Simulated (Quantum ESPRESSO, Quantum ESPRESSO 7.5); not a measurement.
## puckered GeSe, 1 layer against a metal electrode, stepped through the charge of the slab

What law, if any, do the results for puckered GeSe, 1 layer against a metal electrode follow against the charge of the slab?

Main program and level: Quantum ESPRESSO 7.5; plane-wave DFT, PBE, GBRV ultrasoft pseudopotentials (geometry by pw.x at PBE-D3(BJ), GBRV ultrasoft).

**1. Set-up**

The cell holds 4 atoms: 2 Ge and 2 Se. Cell: a = 4.260 Å, b = 3.980 Å, c = 18.596 Å, α = 90.0°, β = 90.0°, γ = 90.0°. It derives from GeSe. Vacuum lies along c.

Set-up: The slab is relaxed neutral under PBE-D3(BJ), then held. ESM with bc3: vacuum below and a metal electrode about 6 Å above the top atoms. Fermi-Dirac smearing of 0.004 Ry and a dense mesh. Charges are set per cell from the starting area.

Members 2, 3, 4.5, 6, 7 and 8 took the same steps and show in the table alone.

**2. Relaxing cell and ions of the reference**

What the set-up leaves free in this member is relaxed.

ref.relax.in

```
&control
  prefix = 'ref.relax'
  outdir = './out'
  pseudo_dir = './pseudo'
  nstep = 80
  forc_conv_thr = 0.0004
  calculation = 'vc-relax'
  etot_conv_thr = 1e-06
/
&system
  ibrav = 0
  nat = 4
  ntyp = 2
  ecutwfc = 50
  ecutrho = 250
  vdw_corr = 'grimme-d3'
  dftd3_version = 4
  occupations = 'smearing'
  smearing = 'fd'
  degauss = 0.004
/
&electrons
  conv_thr = 1e-09
  mixing_beta = 0.4
  electron_maxstep = 120
  mixing_mode = 'plain'
/
&ions
/
&cell
  cell_dofree = '2Dxy'
  press_conv_thr = 0.3
/
ATOMIC_SPECIES
  Ge  72.6300  ge_pbe_v1.4.uspp.F.UPF
  Se  78.9710  se_pbe_v1.uspp.F.UPF
CELL_PARAMETERS angstrom
  4.26000000000000 0.00000000000000 0.00000000000000
  0.00000000000000 3.98000000000000 0.00000000000000
  0.00000000000000 0.00000000000000 18.59600000000000
ATOMIC_POSITIONS crystal
  Ge  0.060000000000 0.000000000000 0.430200043020
  Se  0.440000000000 0.500000000000 0.435577543558
  Se  0.940000000000 0.000000000000 0.564422456442
  Ge  0.560000000000 0.500000000000 0.569799956980
K_POINTS automatic
  8 8 1 0 0 0
```

Started as:

```console
$ OMP_NUM_THREADS=1 mpirun -n 4 pw.x -nk 4 -in ref.relax.in > ref.relax.out
```

Output:

```text
Program PWSCF v.7.5 starts
[citation notice left out]

     Parallel version (MPI & OpenMP), running on       4 processor cores
     Number of MPI processes:                 4
     Threads/MPI process:                     1

     MPI processes distributed on     1 nodes
[...]
Current dimensions of program PWSCF are:
     Max number of different atomic species (ntypx) = 10
     Max number of k-points (npk) =  40000
     Max angular momentum in pseudopotentials (lmaxx) =  4
     Message from routine setup:
     using ibrav=0 with symmetry is DISCOURAGED, use correct ibrav instead

     K-points division:     npool     =       4
     Subspace diagonalization in iterative solution of the eigenvalue problem:
     a serial algorithm will be used

     G-vector sticks info
     --------------------
     sticks:   dense  smooth     PW     G-vecs:    dense   smooth      PW
     Sum        1201     953    281               142033   101487   16077

     Using Slab Decomposition

     bravais-lattice index     =            0
     lattice parameter (alat)  =       8.0502  a.u.
     unit-cell volume          =    2127.6922 (a.u.)^3
     number of atoms/cell      =            4
     number of atomic types    =            2
     number of electrons       =        40.00
     number of Kohn-Sham states=           24
     kinetic-energy cutoff     =      50.0000  Ry
     charge density cutoff     =     250.0000  Ry
     scf convergence threshold =      1.0E-09
     mixing beta               =       0.4000
     number of iterations used =            8  plain     mixing
     energy convergence thresh.=      1.0E-06
     force convergence thresh. =      4.0E-04
     press convergence thresh. =      3.0E-01
     Exchange-correlation= SLA  PW   PBE  PBE
                           (   1   4   3   4   0   0   0)
     nstep                     =           80

     celldm(1)=   8.050233  celldm(2)=   0.000000  celldm(3)=   0.000000
     celldm(4)=   0.000000  celldm(5)=   0.000000  celldm(6)=   0.000000

     crystal axes: (cart. coord. in units of alat)
               a(1) = (   1.000000   0.000000   0.000000 )
               a(2) = (   0.000000   0.934272   0.000000 )
               a(3) = (   0.000000   0.000000   4.365258 )

     reciprocal axes: (cart. coord. in units 2 pi/alat)
               b(1) = (  1.000000  0.000000  0.000000 )
               b(2) = (  0.000000  1.070352  0.000000 )
               b(3) = (  0.000000  0.000000  0.229082 )

     PseudoPot. # 1 for Ge read from file:
     ./pseudo/ge_pbe_v1.4.uspp.F.UPF
     Pseudo is Ultrasoft + core correction, Zval = 14.0
     Generated by new atomic code, or converted to UPF format
     Using radial grid of  873 points,  6 beta functions with:
                l(1) =   0
                l(2) =   0
                l(3) =   1
                l(4) =   1
                l(5) =   2
                l(6) =   2
     Q(r) pseudized with  8 coefficients,  rinner =    1.400   1.400   1.400
                                                       1.400   1.400

     PseudoPot. # 2 for Se read from file:
     ./pseudo/se_pbe_v1.uspp.F.UPF
     Pseudo is Ultrasoft + core correction, Zval =  6.0
     Generated by new atomic code, or converted to UPF format
     Using radial grid of  877 points,  6 beta functions with:
                l(1) =   0
                l(2) =   0
                l(3) =   1
                l(4) =   1
                l(5) =   2
                l(6) =   2
     Q(r) pseudized with  8 coefficients,  rinner =    1.300   1.300   1.300
                                                       1.300   1.300

     atomic species   valence    mass     pseudopotential
     Ge               14.00    72.63000     Ge( 1.00)
     Se                6.00    78.97100     Se( 1.00)

      4 Sym. Ops. (no inversion) found ( 2 have fractional translation)

   Cartesian axes

     site n.     atom                  positions (alat units)
         1        Ge     tau(   1) = (   0.0600000   0.0000000   1.8779343  )
         2        Se     tau(   2) = (   0.4400000   0.4671362   1.9014085  )
         3        Se     tau(   3) = (   0.9400000   0.0000000   2.4638498  )
         4        Ge     tau(   4) = (   0.5600000   0.4671362   2.4873239  )

     --------------------------------------------
     DFT-D3 Dispersion Correction (3-body terms):
     --------------------------------------------
       Reference C6 values for interpolation:

         atom   Coordination number   C6
         Ge         0.000           727.09
         Ge         0.943           633.70
         Ge         1.945           573.31
         Ge         2.919           459.90
         Ge         3.897           360.58
         Se         0.000           427.35
         Se         0.990           427.57
         Se         1.981           421.05

       Values used:

         atom   Coordination number  R0_AB[au]  C6      C8
         Ge         3.096            3.649    451.94  41624.87
         Se         3.145            3.332    421.05  29958.36
         Se         3.145            3.332    421.05  29958.36
         Ge         3.096            3.649    451.94  41624.87

         Molecular C6 ( Ry / a.u.^6 ) =      6968.63

     number of k points=    25  Fermi-Dirac smearing, width (Ry)=  0.0040
                       cart. coord. in units 2pi/alat
        k(    1) = (   0.0000000   0.0000000   0.0000000), wk =   0.0312500
        k(    2) = (   0.0000000   0.1337940   0.0000000), wk =   0.0625000
        k(    3) = (   0.0000000   0.2675879   0.0000000), wk =   0.0625000
        k(    4) = (   0.0000000   0.4013819   0.0000000), wk =   0.0625000
        k(    5) = (   0.0000000  -0.5351759   0.0000000), wk =   0.0312500
        k(    6) = (   0.1250000   0.0000000   0.0000000), wk =   0.0625000
        k(    7) = (   0.1250000   0.1337940   0.0000000), wk =   0.1250000
        k(    8) = (   0.1250000   0.2675879   0.0000000), wk =   0.1250000
        k(    9) = (   0.1250000   0.4013819   0.0000000), wk =   0.1250000
        k(   10) = (   0.1250000  -0.5351759   0.0000000), wk =   0.0625000
[...]
k(   25) = (  -0.5000000  -0.5351759   0.0000000), wk =   0.0312500

     Dense  grid:   142033 G-vectors     FFT dimensions: (  48,  40, 180)

     Smooth grid:   101487 G-vectors     FFT dimensions: (  40,  36, 160)

     Estimated max dynamical RAM per process >     252.78 MB

     Estimated total dynamical RAM >     907.09 MB

     Initial potential from superposition of free atoms

     starting charge      39.9981, renormalised to      40.0000

[...]
Ge               0.5549313731        0.5000000000        0.5697588398

[...]
NEW-OLD atomic charge density approx. for the potential
     New effective cutoffs (rho, wfc):  249.83   49.99

     negative rho (up, down):  4.412E-04 0.000E+00

     total cpu time spent up to now is       49.8 secs

     per-process dynamical memory:   144.0 Mb

     Self-consistent Calculation

     iteration #  1     ecut=    50.00 Ry     beta= 0.40
     Davidson diagonalization with overlap
     ethr =  1.00E-06,  avg # of iterations =  5.4

     negative rho (up, down):  4.397E-04 0.000E+00

     total cpu time spent up to now is       53.3 secs

     total energy              =    -514.63029700 Ry
     estimated scf accuracy    <       0.00004968 Ry

[...]
iteration #  7     ecut=    50.00 Ry     beta= 0.40
[...]
negative rho (up, down):  4.408E-04 0.000E+00

[...]
End of self-consistent calculation

[...]
the Fermi energy is    -0.6113 ev

!    total energy              =    -514.63031260 Ry
     estimated scf accuracy    <          8.1E-11 Ry
     smearing contrib. (-TS)   =      -0.00000004 Ry
     internal energy E=F+TS    =    -514.63031257 Ry

     The total energy is F=E-TS. E is the sum of the following terms:
     one-electron contribution =   -1370.38768421 Ry
     hartree contribution      =     704.62192884 Ry
     xc contribution           =    -175.80302878 Ry
     ewald contribution        =     327.00701601 Ry
     DFT-D3 Dispersion         =      -0.06854443 Ry

     convergence has been achieved in   7 iterations

     negative rho (up, down):  4.408E-04 0.000E+00

     Forces acting on atoms (cartesian axes, Ry/au):

     atom    1 type  1   force =    -0.01124102    0.00000000    0.00195387
     atom    2 type  2   force =     0.01124102    0.00000000   -0.00289982
     atom    3 type  2   force =     0.01124102    0.00000000    0.00289982
     atom    4 type  1   force =    -0.01124102   -0.00000000   -0.00195387

     Total force =     0.023019     Total SCF correction =     0.000020

     Computing stress (Cartesian axis) and pressure

     negative rho (up, down):  4.408E-04 0.000E+00
          total   stress  (Ry/bohr**3)                   (kbar)     P=        1.02
   0.00002514   0.00000000   0.00000000            3.70        0.00        0.00
   0.00000000  -0.00000492   0.00000000            0.00       -0.72        0.00
   0.00000000   0.00000000   0.00000049            0.00        0.00        0.07

     Energy error            =      1.2E-03 Ry
     Gradient error          =      1.1E-02 Ry/Bohr
     Cell gradient error     =      3.7E+00 kbar

     number of scf cycles    =   3
     number of bfgs steps    =   2

     enthalpy           old  =    -514.6290634868 Ry
     enthalpy           new  =    -514.6303126046 Ry

     CASE: enthalpy          _new < enthalpy          _old

     new trust radius        =       0.0326002343 bohr
     new conv_thr            =       0.0000000003 Ry

     new unit-cell volume =   2137.56956 a.u.^3 (   316.75513 Ang^3 )
     density =      1.58949 g/cm^3

CELL_PARAMETERS (angstrom)
   4.278521517   0.000000000   0.000000000
   0.000000000   3.981167021   0.000000000
   0.000000000   0.000000000  18.596000000

ATOMIC_POSITIONS (crystal)
Ge               0.0509989038       -0.0000000000        0.4303664852
Se               0.4490010962        0.5000000000        0.4351692308
Se               0.9490010962        0.0000000000        0.5648307692
Ge               0.5509989038        0.5000000000        0.5696335148

[...]
NEW-OLD atomic charge density approx. for the potential
     New effective cutoffs (rho, wfc):  249.84   49.99

     negative rho (up, down):  4.460E-04 0.000E+00

     total cpu time spent up to now is       70.9 secs

     per-process dynamical memory:   144.0 Mb

[...]
!    total energy              =    -514.63151686 Ry
[...]
Total force =     0.012918     Total SCF correction =     0.000024
[...]
number of bfgs steps    =   3
[...]
new trust radius        =       0.0382493826 bohr
[...]
!    total energy              =    -514.63211187 Ry
[...]
Total force =     0.007171     Total SCF correction =     0.000004
[...]
number of bfgs steps    =   4
[...]
new trust radius        =       0.0120030522 bohr
[...]
!    total energy              =    -514.63222928 Ry
[...]
Total force =     0.007329     Total SCF correction =     0.000018
[...]
number of bfgs steps    =   5
[...]
new trust radius        =       0.0132049664 bohr
[...]
!    total energy              =    -514.63237962 Ry
[...]
Total force =     0.007607     Total SCF correction =     0.000025
[...]
number of bfgs steps    =   6
[...]
new trust radius        =       0.0198063450 bohr
[...]
!    total energy              =    -514.63353878 Ry
[...]
Total force =     0.000904     Total SCF correction =     0.000004
[...]
number of bfgs steps    =  21
[...]
new trust radius        =       0.0042929673 bohr
[...]
!    total energy              =    -514.63354198 Ry
[...]
Total force =     0.001007     Total SCF correction =     0.000013
[...]
number of bfgs steps    =  22
[...]
new trust radius        =       0.0064419709 bohr
[...]
Self-consistent Calculation

     iteration #  1     ecut=    50.00 Ry     beta= 0.40
     Davidson diagonalization with overlap
     ethr =  1.00E-06,  avg # of iterations =  2.0

     Threshold (ethr) on eigenvalues was too large:
     Diagonalizing with lowered threshold

     Davidson diagonalization with overlap
     ethr =  2.71E-10,  avg # of iterations =  5.5

     negative rho (up, down):  4.427E-04 0.000E+00

     total cpu time spent up to now is      505.5 secs

     total energy              =    -514.63354661 Ry
     estimated scf accuracy    <       0.00000009 Ry

[...]
iteration #  6     ecut=    50.00 Ry     beta= 0.40
[...]
negative rho (up, down):  4.429E-04 0.000E+00

[...]
End of self-consistent calculation

          k = 0.0000 0.0000 0.0000 ( 12685 PWs)   bands (ev):

   -25.6069 -25.6041 -25.6010 -25.6001 -25.5908 -25.5826 -25.5769 -25.5723
   -25.5721 -25.5663 -15.1816 -13.8019  -8.3853  -6.9520  -4.9519  -4.5307
    -4.2740  -2.9161  -2.8751  -1.7733   0.5366   1.7581   2.4461   3.0953

          k = 0.0000 0.1348 0.0000 ( 12719 PWs)   bands (ev):

   -25.6063 -25.6046 -25.6013 -25.5996 -25.5904 -25.5828 -25.5770 -25.5728
   -25.5716 -25.5662 -15.0836 -13.7618  -8.6064  -7.2109  -4.9586  -4.4862
    -4.1610  -3.0391  -2.4958  -1.8195   0.5608   2.1254   2.1987   2.5334

          k = 0.0000 0.2696 0.0000 ( 12701 PWs)   bands (ev):

   -25.6058 -25.6058 -25.6010 -25.5982 -25.5893 -25.5835 -25.5771 -25.5740
   -25.5703 -25.5662 -14.8047 -13.6889  -9.0870  -7.9029  -4.7940  -4.2752
    -3.8421  -2.9596  -2.0145  -1.9749   0.7123   1.0124   1.5897   2.3045

          k = 0.0000 0.4044 0.0000 ( 12637 PWs)   bands (ev):

   -25.6069 -25.6066 -25.5991 -25.5973 -25.5878 -25.5847 -25.5770 -25.5754
   -25.5687 -25.5664 -14.3986 -13.7211  -9.4203  -8.7078  -4.3895  -3.8948
    -3.5000  -2.9233  -2.2106  -1.5736   0.1671   0.7985   1.0041   1.5015

          k = 0.0000-0.5392 0.0000 ( 12604 PWs)   bands (ev):

   -25.6072 -25.6072 -25.5976 -25.5976 -25.5862 -25.5862 -25.5765 -25.5765
   -25.5673 -25.5673 -13.9811 -13.
[key lines of the parts left out:]
total energy              =    -514.63354662 Ry
the Fermi energy is    -0.4381 ev
convergence has been achieved in   5 iterations
```

Elapsed: 11 min, on 4 MPI ranks of AMD EPYC 9R14 (Zen 4), shared host; peak memory 1.1 GiB; 43 min of CPU time.

The steps of the relaxation (22 of 29):

```
step  energy less that of the first step (eV)  largest force (eV/Å)  volume (Å³)
   1                                   0.0000                0.5067       315.29
   2                                  -0.0204                0.4029       315.79
   4                                  -0.0537                0.1674       316.76
   5                                  -0.0618                0.1062       317.07
   6                                  -0.0634                0.1056       316.87
   8                                  -0.0686                0.1082       315.59
   9                                  -0.0725                0.1204       314.23
  10                                  -0.0762                0.1191       312.06
  12                                  -0.0791                0.0540       311.09
  13                                  -0.0796                0.0356       311.30
  14                                  -0.0801                0.0285       311.69
  16                                  -0.0807                0.0388       312.38
  17                                  -0.0809                0.0312       312.54
  18                                  -0.0811                0.0141       312.81
  20                                  -0.0812                0.0083       312.95
  21                                  -0.0812                0.0111       312.94
  22                                  -0.0812                0.0126       312.91
  24                                  -0.0814                0.0144       312.78
  25                                  -0.0814                0.0143       312.67
  26                                  -0.0815                0.0124       312.49
  28                                  -0.0816                0.0040       312.25
  29                                  -0.0814                0.0040       312.25
```

```
cell as run  before  after  change
      a (Å)   4.260  4.238  -0.5 %
      b (Å)   3.980  3.962  -0.4 %
```

The atoms that moved most (Å, along periodic axes as changes of fractional coordinates times the final cell, across vacuum about the mean position):

```
atom      dx     dy      dz  length
 Se3   0.079  0.000   0.100   0.127
 Se2   0.079  0.000  -0.100   0.127
 Ge4  -0.079  0.000  -0.086   0.117
 Ge1  -0.079  0.000   0.086   0.117
```

 The last row is no step: it is a fresh SCF in the final cell with a new plane-wave basis, +0 meV from the row before.

This step gave:

| Item | Value |
| --- | --- |
| free energy | -7001.9461 eV |
| Fermi energy | -0.4327 eV |

(Part 1 of 3 ends here.)

[Logs are printed without paths, hosts, clocks, repeated set-up lines and the standing remarks that a program may print on its own settings, such as how far it seeks lower states.]

[Hosts, paths, dates, database ids (printed as entryN), source tags and the programs' standing remarks are cut or masked in the printed files.]

[Maps of the electrostatic potential energy from the unnamed code leave out the sawtooth potential of an applied field or a dipole correction, so their vacuum need not be flat; planar profiles and work functions include it.]
